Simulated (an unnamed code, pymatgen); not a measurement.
## Mn₃BOs: calculated diffraction lines

```
sample
1.0
    3.7484722500     0.0000000000     0.0000000000
    0.0000000000     3.7484722500     0.0000000000
    0.0000000000     0.0000000000     3.7484722500
Os Mn B
1 3 1
Direct
0.00000000 0.00000000 0.00000000
0.50000000 0.50000000 0.00000000
0.50000000 0.00000000 0.50000000
0.00000000 0.50000000 0.50000000
0.50000000 0.50000000 0.50000000
```

A made-up structure: cell and coordinates come from a PBEsol relaxation of a made-up starting structure.

Q: Which lines appear with neutrons of λ = 1 Å (absorption by B left out) between 1° and 90°, and how strong are they (lines of intensity 0.1 or more; no thermal factor)?

```
2θ (°)   d (Å)      I       hkl
15.331  3.7485   21.2       100
21.747  2.6506  100.0       110
26.716  2.1642    3.9       111
30.945  1.8742    1.5       200
34.707  1.6764   17.6       210
38.141  1.5303   69.3       211
44.330  1.3253    1.6       220
47.177  1.2495   12.8  221, 300
49.898  1.1854   43.3       310
52.514  1.1302    3.4       311
55.041  1.0821    0.7       222
57.493  1.0396    7.4       320
59.880  1.0018   64.8       321
64.491  0.9371    0.4       400
66.730  0.9091   11.8  410, 322
68.932  0.8835   39.7  411, 330
71.101  0.8600    2.2       331
73.243  0.8382    1.4       420
75.361  0.8180   10.1       421
77.459  0.7992   22.9       332
81.606  0.7652    1.3       422
83.662  0.7497    5.6  430, 500
85.710  0.7351   61.8  431, 510
87.752  0.7214    2.3  511, 333
```

The strongest lines are 110 at 21.75°, 211 at 38.14° and 321 at 59.88°. Calculated with pymatgen: kinematic powder neutron diffraction, constant wavelength, bound coherent scattering lengths of natural elements, Lorentz factor 1/(sin² θ cos θ), nuclear scattering alone.

Intensity goes as |F|² × multiplicity × Lorentz factor, with F = Σ b exp(−B s²) × Σ exp 2πi(hx + ky + lz) over the elements, s = sin θ/λ (b in fm):

| hkl | s (Å⁻¹) | Os: b·T × phase sum | Mn: b·T × phase sum | B: b·T × phase sum | abs F | m | L | I |
| --- | --- | --- | --- | --- | --- | --- | --- | --- |
| 110 | 0.189 | 10.70 × (1.00) | -3.73 × (-1.00) | 5.30 × (1.00) | 19.7 | 12 | 28.6 | 100.0 |
| 111 | 0.231 | 10.70 × (1.00) | -3.73 × (3.00) | 5.30 × (-1.00) | 5.8 | 8 | 19.3 | 3.9 |
| 310 | 0.422 | 10.70 × (1.00) | -3.73 × (-1.00) | 5.30 × (1.00) | 19.7 | 24 | 6.2 | 43.3 |

For 110, |F| is 73 % of what all atoms in phase would give; for 111 it is 21 %.

Measured cost of the runs behind these results (Mn3BOs), all on 4 threads of Arm Neoverse V2, shared host:

| program | run | level | atoms | k-mesh | cutoff | wall time |
| --- | --- | --- | --- | --- | --- | --- |
| pymatgen | neutron powder pattern | – | – | – | – | 1.3 s |
| unnamed code | cell relaxation | PBEsol, spin-polarised | 5 | 7×7×7 | 420 eV | 15 s |

[Logs are printed without paths, hosts, clocks, repeated set-up lines and the standing remarks that a program may print on its own settings, such as how far it seeks lower states.]

[A formula made up here can match a known compound.]
